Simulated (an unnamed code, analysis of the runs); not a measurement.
# A homologous series of junctions, from (CH2)3 chain with isocyanide ends, between Au (111) faces with adatoms, part 3 of 4

How fast does the conductance fall as the molecule grows?

unnamed code; DFT PBE, plane waves, PAW; relaxation of a junction, electrodes held but for their tips (the session's first sound run).

So far, transmission at the energy nearest the Fermi level, one spin: step 3 (the open system, 87 atoms, molecule alkane C3, isocyanide …) 7.9e-4.

## Step 5: Relaxation of the scattering region, 93 atoms, molecule alkane C5, isocyanide ends, units 5

This step: DFT PBE, plane waves, PAW; relaxation of a junction, electrodes held but for their tips (unnamed code).

System of this step: (CH2)5 chain with isocyanide ends, between Au (111) faces with adatoms. The cell holds 93 atoms: 74 Au, 7 C, 2 N and 10 H. Cell: a = 8.825 Å, b = 8.825 Å, c = 33.914 Å, α = 90.0°, β = 90.0°, γ = 60.0°. Electrodes: Au (111) 3x3 face with an adatom; the apex atoms were set 12.634 Å apart; the free molecule is [C-]#[N+]CCCCC[N+]#[C-]. Regions: lower lead, 37 atoms (37 Au); bridge, 19 atoms (7 C, 2 N and 10 H); upper lead, 37 atoms (37 Au). The structure is stacked along c, and the current runs across the ab planes.

The bridge and the electrodes' tips relax, while 72 atoms stay at the lead's spacing, so that the ends still repeat as a lead.

Contents of input.yaml:

```yaml
crystal:
  lattice:
    - [8.8246926292, 0.0, 0.0]
    - [4.4123463146, 7.6424079975, 0.0]
    - [0.0, 0.0, 33.9140918346]
  atoms:
    - { symbol: Au, position: [0.722222222, 0.722222222, 0.0] }
    - { symbol: Au, position: [0.722222222, 0.055555556, 0.0] }
    - { symbol: Au, position: [0.722222222, 0.388888889, 0.0] }
    - { symbol: Au, position: [0.055555556, 0.722222222, 0.0] }
    - { symbol: Au, position: [0.055555556, 0.055555556, 0.0] }
    - { symbol: Au, position: [0.055555556, 0.388888889, 0.0] }
    - { symbol: Au, position: [0.388888889, 0.722222222, 0.0] }
    - { symbol: Au, position: [0.388888889, 0.055555556, 0.0] }
    - { symbol: Au, position: [0.388888889, 0.388888889, 0.0] }
    - { symbol: Au, position: [0.833333333, 0.833333333, 0.070819444] }
    - { symbol: Au, position: [0.833333333, 0.166666667, 0.070819444] }
    - { symbol: Au, position: [0.833333333, 0.5, 0.070819444] }
    - { symbol: Au, position: [0.166666667, 0.833333333, 0.070819444] }
    - { symbol: Au, position: [0.166666667, 0.166666667, 0.070819444] }
    - { symbol: Au, position: [0.166666667, 0.5, 0.070819444] }
    - { symbol: Au, position: [0.5, 0.833333333, 0.070819444] }
    - { symbol: Au, position: [0.5, 0.166666667, 0.070819444] }
    - { symbol: Au, position: [0.5, 0.5, 0.070819444] }
    - { symbol: Au, position: [0.944444444, 0.944444444, 0.141638888] }
    - { symbol: Au, position: [0.944444444, 0.277777778, 0.141638888] }
    - { symbol: Au, position: [0.944444444, 0.611111111, 0.141638888] }
    - { symbol: Au, position: [0.277777778, 0.944444444, 0.141638888] }
    - { symbol: Au, position: [0.277777778, 0.277777778, 0.141638888] }
    - { symbol: Au, position: [0.277777778, 0.611111111, 0.141638888] }
    - { symbol: Au, position: [0.611111111, 0.944444444, 0.141638888] }
    - { symbol: Au, position: [0.611111111, 0.277777778, 0.141638888] }
    - { symbol: Au, position: [0.611111111, 0.611111111, 0.141638888] }
    - { symbol: Au, position: [0.055555556, 0.055555556, 0.212458331] }
    - { symbol: Au, position: [0.055555556, 0.388888889, 0.212458331] }
    - { symbol: Au, position: [0.055555556, 0.722222222, 0.212458331] }
[... 7 lines left out ...]
    - { symbol: C, position: [0.632325311, 0.500000397, 0.327470062] }
    - { symbol: "N", position: [0.708491475, 0.500000626, 0.355760493] }
    - { symbol: C, position: [0.802733297, 0.500000905, 0.390126604] }
    - { symbol: C, position: [0.705799262, 0.500001223, 0.427364288] }
    - { symbol: C, position: [0.80351579, 0.500000617, 0.464590269] }
    - { symbol: C, position: [0.705799599, 0.50000058, 0.501816252] }
    - { symbol: C, position: [0.802733419, 0.500000601, 0.539053947] }
    - { symbol: "N", position: [0.708491522, 0.500000449, 0.573420061] }
    - { symbol: C, position: [0.632325347, 0.500000285, 0.601710491] }
    - { symbol: H, position: [0.81772852, 0.615941674, 0.389270633] }
    - { symbol: H, position: [0.933669393, 0.384060208, 0.389270709] }
    - { symbol: H, position: [0.689051737, 0.384905991, 0.427274443] }
    - { symbol: H, position: [0.573957089, 0.615097319, 0.427274481] }
    - { symbol: H, position: [0.819570845, 0.61547985, 0.464590305] }
    - { symbol: H, position: [0.935049779, 0.384520938, 0.464590224] }
    - { symbol: H, position: [0.689052951, 0.384904816, 0.501906064] }
    - { symbol: H, position: [0.573957068, 0.61509615, 0.50190608] }
    - { symbol: H, position: [0.817728687, 0.615941363, 0.539909901] }
    - { symbol: H, position: [0.933669475, 0.384059896, 0.539909872] }
[... 29 lines left out ...]
    - { symbol: Au, position: [0.611111111, 0.944444444, 0.929180556] }
    - { symbol: Au, position: [0.611111111, 0.277777778, 0.929180556] }
    - { symbol: Au, position: [0.944444444, 0.611111111, 0.929180556] }
    - { symbol: Au, position: [0.944444444, 0.944444444, 0.929180556] }
    - { symbol: Au, position: [0.944444444, 0.277777778, 0.929180556] }
    - { symbol: Au, position: [0.277777778, 0.611111111, 0.929180556] }
    - { symbol: Au, position: [0.277777778, 0.944444444, 0.929180556] }
    - { symbol: Au, position: [0.277777778, 0.277777778, 0.929180556] }
kpoints:
  mp_grid: { grid: [2, 2, 1] }
scf:
  occupations: { method: fermi_dirac, width: 0.1 }
hamiltonian:
  xc: pbe
relax:
  constraints:
    - { sites: [0, 1, 2, 3, 4, 5, 6, 7, 8, 9, 10, 11, 12, 13, 14, 15, 16, 17, 18, 19, 20, 21, 22, 23, 24, 25, 26, 27, 28, 29, 30, 31, 32, 33, 34, 35, 57, 58, 59, 60, 61, 62, 63, 64, 65, 66, 67, 68, 69, 70, 71, 72, 73, 74, 75, 76, 77, 78, 79, 80, 81, 82, 83, 84, 85, 86, 87, 88, 89, 90, 91, 92] }
  f_tol: 0.05
  max_steps: 35
```

The run is started by

```sh
> dft run input.yaml --threads 16 --pin off --max-ram 61440MiB --backend cuda --events-out ev --progress --plain --runs-dir out --max-vram 78GiB
```

Numbers of over 12 decimals in the logs are rounded to 6 here.

Log:

```text
Warning: the atoms were moved onto the symmetric positions of the space group found under crystal.symmetry.tolerance 1.0e-5 (fractional; no operation is sought that the atoms, as they stand in a round, miss by more than twice it, and no atom is moved by as much as it), and the run uses the moved positions. Before a round's move an operation carried an atom to 1.46e-5 Å from where it should land, the largest such dist [...]
[...]
SCF 1 converged in 7 iterations: F = -975724.632337 eV  dr2 = 6.05e-5
[...]
- { symbol: H, position: [0.896316, 0.377373, 0.541461] }
    - { symbol: Au, position: [0.489667, 0.503229, 0.652404] }
    - { symbol: Au, position: [0.277778, 0.277778, 0.716722] }
    - { symbol: Au, position: [0.277777778, 0.611111, 0.716722] }
    - { symbol: Au, position: [0.277778, 0.944444, 0.716722] }
    - { symbol: Au, position: [0.611111, 0.277778, 0.716722] }
[...]
- { symbol: Au, position: [0.944444, 0.277778, 0.929181] }
    - { symbol: Au, position: [0.277777778, 0.611111, 0.929181] }
    - { symbol: Au, position: [0.277778, 0.944444, 0.929181] }
    - { symbol: Au, position: [0.277778, 0.277778, 0.929181] }
[key lines of the parts left out:]
SCF converged after 7 iterations
```

Run time: 14 s. Hardware: 1 × NVIDIA GB200 with 16 threads of Arm Neoverse V2, shared host; peak memory 1.9 GiB.

The steps of the relaxation:

| step | energy less that of the first step (eV) | largest force component (eV/Å) |
| --- | --- | --- |
| 1 | 0.0000 | 0.9519 |
| 2 | -0.1648 | 0.5660 |
| 3 | -0.2687 | 0.1712 |
| 4 | -0.2841 | 0.1013 |
| 5 | -0.2877 | 0.0772 |
| 6 | -0.2890 | 0.0588 |
| 7 | -0.2906 | 0.0434 |

The atoms that moved most (Å):

| atom | dx | dy | dz | length |
| --- | --- | --- | --- | --- |
| C46 | -0.460 | -0.034 | -0.070 | 0.467 |
| C38 | -0.460 | 0.034 | 0.070 | 0.467 |
| N45 | -0.389 | -0.043 | -0.020 | 0.392 |
| N39 | -0.389 | 0.043 | 0.020 | 0.392 |
| H56 | -0.359 | -0.051 | 0.053 | 0.367 |
| H47 | -0.359 | 0.051 | -0.053 | 0.367 |
| C44 | -0.355 | -0.042 | 0.027 | 0.358 |
| C40 | -0.355 | 0.042 | -0.027 | 0.358 |

The largest force component on a free atom ends at 0.043 eV/Å, under the limit of 0.05. The apex atoms end 12.74 Å apart, and their nearest bridge atoms lie at 1.95 Å (Au–C) and 1.95 Å (Au–C).

## Step 6: Transmission, 93 atoms, molecule alkane C5, isocyanide ends, units 5

This step: DFT PBE, plane waves, PAW; transmission of a junction between electrodes (unnamed code).

The transmission is computed for this geometry in the same way.

Contents of input.yaml:

```yaml
crystal:
  lattice:
    - [8.8246926292, 0.0, 0.0]
    - [4.4123463146, 7.6424079975, 0.0]
    - [0.0, 0.0, 33.9140918346]
  atoms:
    - { symbol: Au, position: [0.722222222, 0.722222222, -1.0e-09] }
    - { symbol: Au, position: [0.722222222, 0.055555556, -1.0e-09] }
    - { symbol: Au, position: [0.722222222, 0.388888889, -1.0e-09] }
    - { symbol: Au, position: [0.055555556, 0.722222222, -1.0e-09] }
    - { symbol: Au, position: [0.0555555555, 0.055555556, -1.0e-09] }
    - { symbol: Au, position: [0.0555555555, 0.388888889, -1.0e-09] }
    - { symbol: Au, position: [0.388888889, 0.722222222, -1.0e-09] }
    - { symbol: Au, position: [0.3888888885, 0.055555556, -1.0e-09] }
    - { symbol: Au, position: [0.388888889, 0.388888889, -1.0e-09] }
    - { symbol: Au, position: [0.8333333335, 0.833333333, 0.070819443] }
    - { symbol: Au, position: [0.833333333, 0.166666667, 0.070819443] }
    - { symbol: Au, position: [0.833333333, 0.5, 0.070819443] }
    - { symbol: Au, position: [0.166666667, 0.833333333, 0.070819443] }
    - { symbol: Au, position: [0.1666666665, 0.166666667, 0.070819443] }
    - { symbol: Au, position: [0.166666667, 0.5, 0.070819443] }
    - { symbol: Au, position: [0.5, 0.833333333, 0.070819443] }
    - { symbol: Au, position: [0.5, 0.166666667, 0.070819443] }
    - { symbol: Au, position: [0.5, 0.5, 0.070819443] }
    - { symbol: Au, position: [0.9444444445, 0.944444444, 0.1416388865] }
    - { symbol: Au, position: [0.944444444, 0.277777778, 0.1416388865] }
    - { symbol: Au, position: [0.9444444445, 0.611111111, 0.1416388865] }
    - { symbol: Au, position: [0.277777778, 0.944444444, 0.1416388865] }
    - { symbol: Au, position: [0.277777778, 0.277777778, 0.1416388865] }
    - { symbol: Au, position: [0.277777778, 0.611111111, 0.1416388865] }
    - { symbol: Au, position: [0.6111111115, 0.944444444, 0.1416388865] }
    - { symbol: Au, position: [0.611111111, 0.277777778, 0.1416388865] }
    - { symbol: Au, position: [0.611111111, 0.611111111, 0.1416388865] }
    - { symbol: Au, position: [0.0555555555, 0.055555556, 0.21245833] }
    - { symbol: Au, position: [0.0555555555, 0.388888889, 0.21245833] }
    - { symbol: Au, position: [0.055555556, 0.722222222, 0.21245833] }
[... 7 lines left out ...]
    - { symbol: C, position: [0.5779399573, 0.5044326624, 0.3295286224] }
    - { symbol: "N", position: [0.6616501792, 0.5055947167, 0.3563418851] }
    - { symbol: C, position: [0.759797593, 0.5055203137, 0.38933572] }
    - { symbol: C, position: [0.6701341991, 0.5022528934, 0.4276863789] }
    - { symbol: C, position: [0.7700589691, 0.5, 0.464590277] }
    - { symbol: C, position: [0.6723870926, 0.4977471066, 0.5014941751] }
    - { symbol: C, position: [0.7653179067, 0.4944796863, 0.539844834] }
    - { symbol: "N", position: [0.6672448959, 0.4944052833, 0.5728386689] }
    - { symbol: C, position: [0.5823726197, 0.4955673376, 0.5996519315] }
    - { symbol: H, position: [0.7736888648, 0.6226273977, 0.3877199431] }
    - { symbol: H, position: [0.8920269093, 0.3905454376, 0.3871226377] }
    - { symbol: H, position: [0.6539473152, 0.3864319988, 0.4273241046] }
    - { symbol: H, position: [0.5375652225, 0.6172067212, 0.4281692237] }
    - { symbol: H, position: [0.7871023118, 0.6155322564, 0.4649653632] }
    - { symbol: H, position: [0.9026345682, 0.3844677436, 0.4642151907] }
    - { symbol: H, position: [0.6547719437, 0.3827932788, 0.5010113303] }
    - { symbol: H, position: [0.5403793141, 0.6135680012, 0.5018564494] }
    - { symbol: H, position: [0.7825723468, 0.6094545624, 0.5420579163] }
    - { symbol: H, position: [0.8963162626, 0.3773726023, 0.5414606109] }
[... 29 lines left out ...]
    - { symbol: Au, position: [0.6111111115, 0.944444444, 0.929180555] }
    - { symbol: Au, position: [0.611111111, 0.277777778, 0.929180555] }
    - { symbol: Au, position: [0.9444444445, 0.611111111, 0.929180555] }
    - { symbol: Au, position: [0.9444444445, 0.944444444, 0.929180555] }
    - { symbol: Au, position: [0.944444444, 0.277777778, 0.929180555] }
    - { symbol: Au, position: [0.277777778, 0.611111111, 0.929180555] }
    - { symbol: Au, position: [0.277777778, 0.944444444, 0.929180555] }
    - { symbol: Au, position: [0.277777778, 0.277777778, 0.929180555] }
kpoints:
  mp_grid: { grid: [4, 4, 1] }
scf:
  occupations: { method: fermi_dirac, width: 0.1 }
hamiltonian:
  xc: pbe
output:
  transmission: { leads: [[84, 0]], e_range: [-0.7, 0.7], de: 0.035, kmesh: [4, 4] }
  dos: { projected: true, e_range: [-5, 4] }
  write_potential: true
  write_density: true
  volumetric_format: npy
```

Log:

```text
[...]
Crystal: 93 atoms, lattice volume = 2287.231 Å³
Basis set: ecut = 420 eV, 44699 PW (Γ)
Bands: 873, of which v1, the nominal top of the filled ones, is band 727 counted from 1 (726 counted from 0)
Symmetry: 2 space group operations
[...]
k-points: 7 of 16 (time reversal used)
[...]
transmission: 459 of 510 steps passed
[...]
SCF converged after 9 iterations
[...]
--- Transmission ---
  basis      : 595 plane waves across, 51 finite elements along
  points     : 10, standing for a mesh of 4 x 4
  on the GPU : 10 of these points
[...]
filled         : 0.8 meV under the level at which it is neutral
    channels       : 7.687500e0 a spin
[...]
junction   : crystal 0 to crystal 0, -0.50 to 31.01 Å
    transmission   : 4.661201e-5 a spin
[...]
resistance     : 1.8524e2 Ω µm² beyond half of each lead's own
```

Elapsed: 4 min, on 1 × NVIDIA GB200 with 16 threads; peak memory 17 GiB; 28 min of CPU time.

Table of transmission, one spin by energy, zero at the Fermi level:

```
energy (eV)  transmission, one spin
     -0.700                  1.2e-5
     -0.665                  1.2e-5
     -0.595                  1.3e-5
     -0.560                  1.4e-5
     -0.490                  1.5e-5
     -0.455                  1.6e-5
     -0.420                  1.8e-5
     -0.350                  2.0e-5
     -0.315                  2.2e-5
     -0.280                  2.4e-5
     -0.210                  2.8e-5
     -0.175                  3.0e-5
     -0.105                  3.6e-5
     -0.070                  3.9e-5
     -0.035                  4.3e-5
      0.000                  4.7e-5
      0.035                  5.1e-5
      0.070                  5.6e-5
      0.105                  6.1e-5
      0.175                  7.5e-5
      0.210                  8.3e-5
      0.280                  1.1e-4
      0.315                  1.1e-4
      0.350                  1.1e-4
      0.420                  1.4e-4
      0.455                  1.5e-4
      0.490                  1.7e-4
      0.560                  2.1e-4
      0.595                  2.4e-4
      0.665                  3.1e-4
      0.700                  3.5e-4
```

The conductance is 4.7e-5 G₀. The conductance is 0.059 times that of the last run that gave one. The lead's Hamiltonian steps by 21.8 meV, which the program lets pass, though it counts in the error estimate. The largest term of the program's error estimate is over 1000 %, from band edges of the leads and from resonances.

## Step 7: Conductance and thermopower from T(E), 93 atoms

This step: Landauer integrals over the computed T(E), interpolated linearly between its energies (analysis of the runs above).

The thermopower is -18.9 μV/K. The Lorenz ratio is 1.01, where the Wiedemann-Franz law gives 1. These values rest on a semilocal level alignment and on the mesh across the current. Moving the level by up to 0.1 eV either way gives -20 to -18 μV/K.

[end of part 3 of 4]

[Logs are printed without paths, hosts, clocks, repeated set-up lines and the standing remarks that a program may print on its own settings, such as how far it seeks lower states.]

[Hosts, paths, dates, database ids (printed as entryN), source tags and the programs' standing remarks are cut or masked in the printed files.]
